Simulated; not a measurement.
Entries from a set of simulations; values are calculated unless marked as measured.

**Relaxing random alloy of the zinc-blende GaP-GaAs line, x = 0.875 (64 atoms)**

The cell holds 64 atoms: 32 Ga, 28 As and 4 P. Cell: a = 11.434 Å, b = 11.435 Å, c = 11.435 Å, α = 90.0°, β = 90.0°, γ = 90.0°. It derives from GaP (zinc-blende GaP-GaAs) and GaAs, repeated 2×2×2. zinc-blende GaP-GaAs: 64 atoms, 28 of 32 P sites given to As at random, cell and internal coordinates interpolated linearly between the end members (Vegard's rule), displaced by a Gaussian of 0.02 Å. Lattice constants are starting values near those of PBE; then relaxed.

| Item | Value |
| --- | --- |
| method | Kohn-Sham DFT, PBE, PAW (set soft_2), plane waves (and 3 further levels or steps) |
| program | unnamed code |
| settings of one run | cutoff 420 eV, 1×1×1 k-mesh, Fermi-Dirac occupations, smearing width 0.025 eV, threads 4, repeats 1×1×1, PAW set soft 2 |
| cost | 7 runs, 21 min in all on 4 threads of Intel Xeon at 2.70GHz, shared host (the runs of this entry) |
| notes | One k-point samples the zone, so gaps and level spacings can miss the band edges. Filled and empty levels are parted by 0.288 eV (at Γ alone); a semilocal functional tends to put such gaps too low. The host structure and its lattice constant were typed by rule, without a check against the phase diagram. Only the Γ point is sampled in the main run, in a cell whose shortest periodic width is 11 Å. |
| energy change in the relaxation | -10.7 meV/atom |
| r.m.s. displacement | 0.054 Å |
| largest displacement | 0.138 Å |
| free energy per atom | -4063.5632 eV/atom |
| density | 4.946 g/cm³ |
| pressure | 0.002488 GPa |
| r.m.s. force component | 0.0007 eV/Å |
| spacing of highest filled and lowest empty level | 0.2879 eV |
| wall time of the 7 DFT runs | 21 min |

Relaxation lowers the energy by 10.7 meV/atom and moves atoms by 0.054 Å r.m.s.; the r.m.s. force component goes from 0.27 to 7.0e-4 eV/Å. Displacements are taken in the final cell, so they leave out its strain. By the final cutoffs no bond was broken or made. The cell shrank by 0.1 % in volume.

[Hosts, paths, dates, database ids (printed as entryN), source tags and the programs' standing remarks are cut or masked in the printed files.]
